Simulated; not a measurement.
# Dielectric response of AlAs (110) films, part 3 of 5

Wanted: ε of zincblende AlAs (110) by finite fields on slabs, and the band edges against the vacuum where run.

Plane-wave DFT, PBE, built-in PAW (set soft_1); PAW set soft_1 (the session's first sound run).

So far, gap on the k-mesh (eV): step 2 (relaxation, 10 atoms, units 5) 0.727; step 4 (applied field, field 0.1 V/Å) 0.724; step 5 (applied field, field -0.1 V/Å) 0.724; step 7 (field 0.05 V/Å, other threshold, other force threshold) 0.726; step 8 (field -0.05 V/Å, other threshold, other force threshold) 0.726.

## 10. Relaxation, 16 atoms, units 8

This step: plane-wave DFT, PBE, built-in PAW (set soft_1); PAW set soft_1.

System of this step: AlAs (110), 8 units. The cell holds 16 atoms: 8 Al and 8 As. Its edges and angles: a = 4.002 Å, b = 5.660 Å, c = 32.008 Å, α = 90.0°, β = 90.0°, γ = 90.0°. It derives from AlAs (zincblende AlAs). Vacuum lies along c.

The next thickness, treated alike, so that differences show the interior and the faces cancel.

Input file input.yaml:

```yaml
crystal:
  lattice:
    - [4.00222438, 0.0, 0.0]
    - [0.0, 5.66, 0.0]
    - [0.0, 0.0, 32.0077853353]
  atoms:
    - { symbol: Al, position: [0.5, 0.5, 0.2811815908] }
    - { symbol: As, position: [0.0, 0.75, 0.2811815908] }
    - { symbol: Al, position: [0.0, 0.0, 0.3437011363] }
    - { symbol: As, position: [0.5, 0.25, 0.3437011363] }
    - { symbol: Al, position: [0.5, 0.5, 0.4062206818] }
    - { symbol: As, position: [0.0, 0.75, 0.4062206818] }
    - { symbol: Al, position: [0.0, 0.0, 0.4687402273] }
    - { symbol: As, position: [0.5, 0.25, 0.4687402273] }
    - { symbol: Al, position: [0.5, 0.5, 0.5312597727] }
    - { symbol: As, position: [0.0, 0.75, 0.5312597727] }
    - { symbol: Al, position: [0.0, 0.0, 0.5937793182] }
    - { symbol: As, position: [0.5, 0.25, 0.5937793182] }
    - { symbol: Al, position: [0.5, 0.5, 0.6562988637] }
    - { symbol: As, position: [0.0, 0.75, 0.6562988637] }
    - { symbol: Al, position: [0.0, 0.0, 0.7188184092] }
    - { symbol: As, position: [0.5, 0.25, 0.7188184092] }
kpoints:
  mp_grid: { grid: [8, 6, 1] }
hamiltonian:
  xc: pbe
  pseudopotentials: { kind: paw, paw: { folder: soft_1 } }
scf:
  occupations: { method: fixed }
  convergence: { dr2_threshold: 1.0e-09 }
efield:
  axis: 3
  dipole_correction: true
  ramp_position: 0.97
  ramp_width: 0.06
relax:
  f_tol: 0.003
  max_steps: 100
output:
  write_potential: true
  write_density: true
  volumetric_format: npy
```

Command:

```
dft run input.yaml --threads 4 --pin off --max-ram 8192MiB --backend cpu --events-out ev --progress --plain --runs-dir out
```

Numbers of over 12 decimals in the logs are rounded to 6 here.

The log of the run:

```text
[...]
Crystal: 16 atoms, lattice volume = 725.059 Å³
Basis set: ecut = 420 eV, 14253 PW (Γ), exchange–correlation on 54×80×432 points (8 copies of the dense FFT grid, shifted against one another)
Bands: 88, of which v1, the nominal top of the filled ones, is band 72 counted from 1 (71 counted from 0)
Symmetry: 2 space group operations
[...]
- { symbol: Al, position: [0.5, 0.485726, 0.532702] }
    - { symbol: As, position: [0.0, 0.738691, 0.531122] }
    - { symbol: Al, position: [0.0, -0.013832, 0.594567] }
    - { symbol: As, position: [0.5, 0.241504, 0.596832] }
    - { symbol: Al, position: [0.5, 0.480316, 0.662727] }
    - { symbol: As, position: [0.0, 0.734980, 0.658352] }
    - { symbol: Al, position: [0.0, 0.062983, 0.707696] }
    - { symbol: As, position: [0.5, 0.269632, 0.730786] }
[key lines of the parts left out:]
SCF converged after 6 iterations
Free energy (F): -43154.935736 eV
Fermi energy:    0.496006 eV
Dipole field:    D = 0.000004 V/Å  (p = 0.000016 e·Å, saw-weighted, corrected)
Work function:   Φ+ = 5.2188 eV   Φ− = 5.2190 eV
```

Run time: 1.9 min. Hardware: 4 threads of AMD EPYC 9R14 (Zen 4), shared host; peak memory 2 GiB.

Relaxation path:

```
step  energy less that of the first step (eV)  largest force component (eV/Å)
   1                                   0.0000                          1.3729
   2                                  -0.9619                          0.8112
   3                                  -1.3871                          0.2659
   4                                  -1.4680                          0.0856
   5                                  -1.4704                          0.0901
   6                                  -1.4728                          0.0058
   7                                  -1.4729                          0.0009
```

Forces are held to the 2 operations that the run works with; a distortion that breaks them can't arise in this run.

The atoms that moved most (Å):

```csv
atom,dx,dy,dz,length
Al1,0.000,0.356,0.356,0.504
Al15,0.000,0.356,-0.356,0.504
As2,0.000,0.111,-0.383,0.399
As16,0.000,0.111,0.383,0.399
Al13,0.000,-0.111,0.206,0.234
Al3,0.000,-0.111,-0.206,0.234
As12,0.000,-0.048,0.098,0.109
As6,0.000,-0.048,-0.098,0.109
```

The relaxation took 7 steps and lowered the energy by 1.5 eV; the largest force on the free atoms ends at 8.9e-4 eV/Å.

The gap is 0.93 eV, with the valence edge 5.22 eV and the conduction edge 4.29 eV under the upper vacuum level.

## 11. The relaxed film, single point, 16 atoms, units 8

The next thickness, treated alike, so that differences show the interior and the faces cancel.

Input file input.yaml:

```yaml
crystal:
  lattice:
    - [4.00222438, 0.0, 0.0]
    - [0.0, 5.66, 0.0]
    - [0.0, 0.0, 32.0077853353]
  atoms:
    - { symbol: Al, position: [0.5, 0.5629831613, 0.2923040961] }
    - { symbol: As, position: [0.0, 0.7696317586, 0.2692140451] }
    - { symbol: Al, position: [0.0, -0.0196842996, 0.3372726974] }
    - { symbol: As, position: [0.5, 0.2349798357, 0.3416483987] }
    - { symbol: Al, position: [0.5, 0.486168295, 0.4054327403] }
    - { symbol: As, position: [0.0, 0.7415044789, 0.403167624] }
    - { symbol: Al, position: [0.0, -0.0142742205, 0.4672978411] }
    - { symbol: As, position: [0.5, 0.2386912614, 0.468878462] }
    - { symbol: Al, position: [0.5, 0.4857257626, 0.5327021544] }
    - { symbol: As, position: [0.0, 0.7386912456, 0.5311215452] }
    - { symbol: Al, position: [0.0, -0.0138317576, 0.594567257] }
    - { symbol: As, position: [0.5, 0.2415044289, 0.596832382] }
    - { symbol: Al, position: [0.5, 0.4803156119, 0.6627272964] }
    - { symbol: As, position: [0.0, 0.734979748, 0.6583516071] }
    - { symbol: Al, position: [0.0, 0.0629830491, 0.7076959012] }
    - { symbol: As, position: [0.5, 0.2696316408, 0.7307859521] }
kpoints:
  mp_grid: { grid: [8, 6, 1] }
hamiltonian:
  xc: pbe
  pseudopotentials: { kind: paw, paw: { folder: soft_1 } }
scf:
  occupations: { method: fixed }
  convergence: { dr2_threshold: 1.0e-09 }
efield:
  axis: 3
  dipole_correction: true
  ramp_position: 0.97
  ramp_width: 0.06
output:
  eigenvalues: true
  write_potential: true
  write_density: true
  volumetric_format: npy
  elf: true
```

The log of the run:

```text
[...]
Crystal: 16 atoms, lattice volume = 725.059 Å³
Basis set: ecut = 420 eV, 14253 PW (Γ)
Bands: 88, of which v1, the nominal top of the filled ones, is band 72 counted from 1 (71 counted from 0)
Symmetry: 2 space group operations
k-points: 20 of 48 (time reversal used)
[...]
k-point 1: bands = [... 68 lower, 0.0890, 0.1849, 0.2405, 0.2800, 2.1310, 2.4452, 2.7402, 2.8503, ... 12 higher]
  k-point 2: bands = [... 68 lower, -0.1314, -0.1233, -0.0748, 0.0397, 2.4116, 2.5929, 2.8863, 2.9157, ... 12 higher]
  k-point 19: bands = [... 68 lower, -0.4844, -0.4844, -0.1266, -0.1266, 2.2479, 2.2479, 3.2574, 3.2574, ... 12 higher]
[key lines of the parts left out:]
SCF converged after 13 iterations
Free energy (F): -43154.935872 eV
Fermi energy:    0.496037 eV
Dipole field:    D = -0.000001 V/Å  (p = -0.000002 e·Å, saw-weighted, corrected)
Work function:   Φ+ = 5.2189 eV   Φ− = 5.2189 eV
```

Elapsed: 28 s, on 4 threads; peak memory 2.4 GiB; 1.8 min of CPU time.

The gap is 0.93 eV, with the valence edge 5.22 eV and the conduction edge 4.29 eV under the upper vacuum level.

## 12. Single point, 16 atoms, units 8, field 0.1 V/Å

Edit input.yaml of step 11 so:

```diff
@@ -29,3 +29,3 @@
   occupations: { method: fixed }
-  convergence: { dr2_threshold: 1.0e-09 }
+  convergence: { dr2_threshold: 1.0e-10 }
 efield:
@@ -33,6 +33,6 @@
   dipole_correction: true
-  ramp_position: 0.97
-  ramp_width: 0.06
+  ramp_position: 0.9651
+  ramp_width: 0.0698
+  amplitude: 0.1
 output:
-  eigenvalues: true
   write_potential: true
@@ -40,2 +40 @@
   volumetric_format: npy
-  elf: true
```

The log of the run:

```text
[...]
Crystal: 16 atoms, lattice volume = 725.059 Å³
Basis set: ecut = 420 eV, 14253 PW (Γ)
Bands: 88, of which v1, the nominal top of the filled ones, is band 72 counted from 1 (71 counted from 0)
Symmetry: 2 space group operations
k-points: 20 of 48 (time reversal used)
[...]
k-point 0: bands = [... 68 lower, 0.1707, 0.2677, 0.3938, 0.5068, 2.0020, 2.2592, 2.4256, 2.6066, ... 12 higher]
  k-point 1: bands = [... 68 lower, 0.0866, 0.1909, 0.2256, 0.3013, 2.1245, 2.4464, 2.7198, 2.8687, ... 12 higher]
  k-point 2: bands = [... 68 lower, -0.1570, -0.0898, -0.0781, 0.0558, 2.3994, 2.6011, 2.8532, 2.9400, ... 12 higher]
  k-point 19: bands = [... 68 lower, -0.5145, -0.4504, -0.1812, -0.0714, 2.1962, 2.2970, 3.2522, 3.2596, ... 12 higher]
[key lines of the parts left out:]
SCF converged after 14 iterations
Free energy (F): -43154.945542 eV
Fermi energy:    0.506779 eV
Dipole field:    D = 0.048269 V/Å  (p = 0.193410 e·Å, saw-weighted, corrected)
```

Run time: 28 s. Hardware: 4 threads; peak memory 2.4 GiB; 1.8 min of CPU time.

The dipole is 0.193 e·Å, and the gap on the mesh 0.869 eV.

## 13. Atoms held, 16 atoms, units 8, field -0.1 V/Å

Edit input.yaml of step 12 so:

```diff
@@ -35,3 +35,3 @@
   ramp_width: 0.0698
-  amplitude: 0.1
+  amplitude: -0.1
 output:
```

The log of the run:

```text
[...]
Crystal: 16 atoms, lattice volume = 725.059 Å³
Basis set: ecut = 420 eV, 14253 PW (Γ)
Bands: 88, of which v1, the nominal top of the filled ones, is band 72 counted from 1 (71 counted from 0)
Symmetry: 2 space group operations
k-points: 20 of 48 (time reversal used)
[...]
k-point 0: bands = [... 68 lower, 0.1707, 0.2677, 0.3938, 0.5068, 2.0020, 2.2592, 2.4256, 2.6066, ... 12 higher]
  k-point 1: bands = [... 68 lower, 0.0866, 0.1909, 0.2256, 0.3013, 2.1245, 2.4463, 2.7198, 2.8686, ... 12 higher]
  k-point 2: bands = [... 68 lower, -0.1570, -0.0898, -0.0781, 0.0558, 2.3994, 2.6011, 2.8532, 2.9400, ... 12 higher]
  k-point 19: bands = [... 68 lower, -0.5145, -0.4504, -0.1812, -0.0714, 2.1962, 2.2970, 3.2522, 3.2596, ... 12 higher]
[key lines of the parts left out:]
SCF converged after 15 iterations
Free energy (F): -43154.945542 eV
Fermi energy:    0.506779 eV
Dipole field:    D = -0.048268 V/Å  (p = -0.193408 e·Å, saw-weighted, corrected)
```

Wall time 29 s (4 threads); peak memory 2.4 GiB; 1.9 min of CPU time.

The dipole is -0.193 e·Å, and the gap on the mesh 0.869 eV.

## 14. Response with the atoms held, 16 atoms, units 8

This step: plane-wave DFT, PBE, built-in PAW (set soft_1); response to a field along the normal, atoms held; PAW set soft_1.

Local field over the applied field, running mean. From the potentials at -0.1 and 0.1 V/Å; running mean over 2.001 Å, taken twice. The local field over applied field by z:

```csv
z (Å),local field over applied field
4.0,0.998
4.5,0.995
5.0,0.986
5.5,0.965
6.0,0.918
6.5,0.833
7.0,0.708
7.5,0.554
8.0,0.391
8.5,0.251
9.0,0.152
9.5,0.0981
10.0,0.0822
10.5,0.0856
11.0,0.0934
11.5,0.0981
12.0,0.0984
12.5,0.0971
13.0,0.0967
13.5,0.0977
14.0,0.0997
14.5,0.102
15.0,0.103
15.5,0.103
16.0,0.103
16.5,0.103
17.0,0.103
17.5,0.102
18.0,0.0998
18.5,0.0977
19.0,0.0967
19.5,0.0971
20.0,0.0984
20.5,0.0982
21.0,0.0936
21.5,0.0857
22.0,0.0821
22.5,0.0977
23.0,0.151
23.5,0.250
24.0,0.389
24.5,0.551
25.0,0.706
25.5,0.832
26.0,0.917
26.5,0.964
27.0,0.986
27.5,0.995
```

The induced dipole is that of a conductor 15.45 Å thick.

## 15. Relaxation, 24 atoms, units 12

This step: plane-wave DFT, PBE, built-in PAW (set soft_1); PAW set soft_1.

System of this step: AlAs (110), 12 units. The cell holds 24 atoms: 12 Al and 12 As. Its edges and angles: a = 4.002 Å, b = 5.660 Å, c = 40.012 Å, α = 90.0°, β = 90.0°, γ = 90.0°. It derives from AlAs (zincblende AlAs). Vacuum lies along c.

The next thickness, treated alike, so that differences show the interior and the faces cancel.

Input file input.yaml:

```yaml
crystal:
  lattice:
    - [4.00222438, 0.0, 0.0]
    - [0.0, 5.66, 0.0]
    - [0.0, 0.0, 40.0122340983]
  atoms:
    - { symbol: Al, position: [0.5, 0.5, 0.2249312042] }
    - { symbol: As, position: [0.0, 0.75, 0.2249312042] }
    - { symbol: Al, position: [0.0, 0.0, 0.2749437126] }
    - { symbol: As, position: [0.5, 0.25, 0.2749437126] }
    - { symbol: Al, position: [0.5, 0.5, 0.3249562209] }
    - { symbol: As, position: [0.0, 0.75, 0.3249562209] }
    - { symbol: Al, position: [0.0, 0.0, 0.3749687292] }
    - { symbol: As, position: [0.5, 0.25, 0.3749687292] }
    - { symbol: Al, position: [0.5, 0.5, 0.4249812375] }
    - { symbol: As, position: [0.0, 0.75, 0.4249812375] }
    - { symbol: Al, position: [0.0, 0.0, 0.4749937458] }
    - { symbol: As, position: [0.5, 0.25, 0.4749937458] }
    - { symbol: Al, position: [0.5, 0.5, 0.5250062542] }
    - { symbol: As, position: [0.0, 0.75, 0.5250062542] }
    - { symbol: Al, position: [0.0, 0.0, 0.5750187625] }
    - { symbol: As, position: [0.5, 0.25, 0.5750187625] }
    - { symbol: Al, position: [0.5, 0.5, 0.6250312708] }
    - { symbol: As, position: [0.0, 0.75, 0.6250312708] }
    - { symbol: Al, position: [0.0, 0.0, 0.6750437791] }
    - { symbol: As, position: [0.5, 0.25, 0.6750437791] }
    - { symbol: Al, position: [0.5, 0.5, 0.7250562874] }
    - { symbol: As, position: [0.0, 0.75, 0.7250562874] }
    - { symbol: Al, position: [0.0, 0.0, 0.7750687958] }
    - { symbol: As, position: [0.5, 0.25, 0.7750687958] }
kpoints:
  mp_grid: { grid: [8, 6, 1] }
hamiltonian:
  xc: pbe
  pseudopotentials: { kind: paw, paw: { folder: soft_1 } }
scf:
  occupations: { method: fixed }
  convergence: { dr2_threshold: 1.0e-09 }
efield:
  axis: 3
  dipole_correction: true
  ramp_position: 0.97
  ramp_width: 0.06
relax:
  f_tol: 0.003
  max_steps: 100
output:
  write_potential: true
  write_density: true
  volumetric_format: npy
```

The log of the run:

```text
[...]
Crystal: 24 atoms, lattice volume = 906.381 Å³
Basis set: ecut = 420 eV, 17815 PW (Γ), exchange–correlation on 54×80×540 points (8 copies of the dense FFT grid, shifted against one another)
Bands: 132, of which v1, the nominal top of the filled ones, is band 108 counted from 1 (107 counted from 0)
Symmetry: 2 space group operations
[...]
- { symbol: Al, position: [0.5, 0.489456, 0.627931] }
    - { symbol: As, position: [0.0, 0.742487, 0.627041] }
    - { symbol: Al, position: [0.0, -0.00972525, 0.677721] }
    - { symbol: As, position: [0.5, 0.245654, 0.679330] }
    - { symbol: Al, position: [0.5, 0.484306, 0.732074] }
    - { symbol: As, position: [0.0, 0.739000, 0.728709] }
    - { symbol: Al, position: [0.0, 0.067024, 0.768151] }
    - { symbol: As, position: [0.5, 0.273904, 0.786546] }
[key lines of the parts left out:]
SCF converged after 7 iterations
Free energy (F): -64733.406653 eV
Fermi energy:    1.637373 eV
Dipole field:    D = -0.000001 V/Å  (p = -0.000007 e·Å, saw-weighted, corrected)
Work function:   Φ+ = 5.2140 eV   Φ− = 5.2139 eV
```

Elapsed: 4.1 min, on 4 threads; peak memory 3.2 GiB.

Relaxation path:

| step | energy less that of the first step (eV) | largest force component (eV/Å) |
| --- | --- | --- |
| 1 | 0.0000 | 1.3780 |
| 2 | -0.9586 | 0.8174 |
| 3 | -1.3925 | 0.2769 |
| 4 | -1.4997 | 0.0931 |
| 5 | -1.5017 | 0.0921 |
| 6 | -1.5041 | 0.0092 |
| 7 | -1.5041 | 0.0010 |

Forces are held to the 2 operations that the run works with; a distortion that breaks them can't arise in this run.

The atoms that moved most (Å):

```
atom     dx      dy      dz  length
As24  0.000   0.135   0.459   0.479
 As2  0.000   0.135  -0.459   0.479
Al23  0.000   0.379  -0.277   0.470
 Al1  0.000   0.379   0.277   0.470
Al21  0.000  -0.089   0.281   0.295
 Al3  0.000  -0.089  -0.281   0.295
 As6  0.000  -0.025  -0.172   0.173
As20  0.000  -0.025   0.172   0.173
```

Running mean over 2.001 Å of the planar mean; the ramp of the sawtooth is left out. The electron's electrostatic potential energy less the highest filled level by z:

| z (Å) | electron's electrostatic potential energy less the highest filled level (eV) |
| --- | --- |
| 4 | 5.21 |
| 5 | 5.21 |
| 6 | 5.15 |
| 7 | 4.32 |
| 8 | 1.75 |
| 9 | -0.547 |
| 10 | -1.55 |
| 11 | -1.38 |
| 12 | -0.920 |
| 13 | -0.996 |
| 14 | -1.03 |
| 15 | -1.05 |
| 16 | -1.01 |
| 17 | -1.05 |
| 18 | -1.03 |
| 19 | -1.05 |
| 20 | -1.02 |
| 21 | -1.05 |
| 22 | -1.03 |
| 23 | -1.05 |
| 24 | -1.01 |
| 25 | -1.05 |
| 26 | -1.03 |
| 27 | -0.996 |
| 28 | -0.918 |
| 29 | -1.36 |
| 30 | -1.55 |
| 31 | -0.567 |
| 32 | 1.71 |
| 33 | 4.29 |
| 34 | 5.15 |
| 35 | 5.21 |
| 36 | 5.21 |

The relaxation took 7 steps and lowered the energy by 1.5 eV; the largest force on the free atoms ends at 0.0010 eV/Å.

The gap is 0.93 eV, with the valence edge 5.21 eV and the conduction edge 4.29 eV under the upper vacuum level.

## 16. Side by side

Times are for 4 threads of AMD EPYC 9R14 (Zen 4), shared host. The runs compared:

```
no.  units  gap by band count (eV)  ionisation energy, upper face (eV)  electron affinity, upper face (eV)     time  memory (GiB)
  1      5                  0.7267                               5.225                               4.498     58 s           1.4
  2      8                  0.9338                               5.219                               4.285  1.9 min           2.0
  3     12                  0.9252                               5.214                               4.289  4.1 min           3.2
```

The valence density, planar mean (5) oscillates, so the rows of the table below give means over windows of 2.17 Å about each position, cut where the curve ends. Its maxima inside the range that stand out by 2 % of the span (Å: e/Å³): 8.7: 0.886, 11.0: 0.911, 13.0: 0.904, 15.0: 0.911, 17.3: 0.886. Its minima: 9.7: 0.158, 12.0: 0.165, 14.0: 0.165, 16.3: 0.158.

The runs together. Valence density, planar mean against z; means over each step:

```csv
z (Å),5 (e/Å³),8 (e/Å³),12 (e/Å³)
3.25,9.6e-7,1.2e-6,1.5e-6
5.42,4.0e-4,4.8e-4,6.0e-4
7.59,0.163,0.189,0.216
9.77,0.339,0.329,0.332
11.93,0.420,0.439,0.433
14.11,0.419,0.392,0.391
16.27,0.340,0.412,0.399
18.45,0.149,0.380,0.382
20.62,3.6e-4,0.390,0.380
22.79,0,0.359,0.378
24.95,0,0.0430,0.395
```

(Continued in part 4 of 5.)

[Logs are printed without paths, hosts, clocks, repeated set-up lines and the standing remarks that a program may print on its own settings, such as how far it seeks lower states.]

[Hosts, paths, dates, database ids (printed as entryN), source tags and the programs' standing remarks are cut or masked in the printed files.]

[Maps of the electrostatic potential energy from the program leave out the sawtooth potential of an applied field or a dipole correction, so their vacuum need not be flat; planar profiles and work functions include it.]
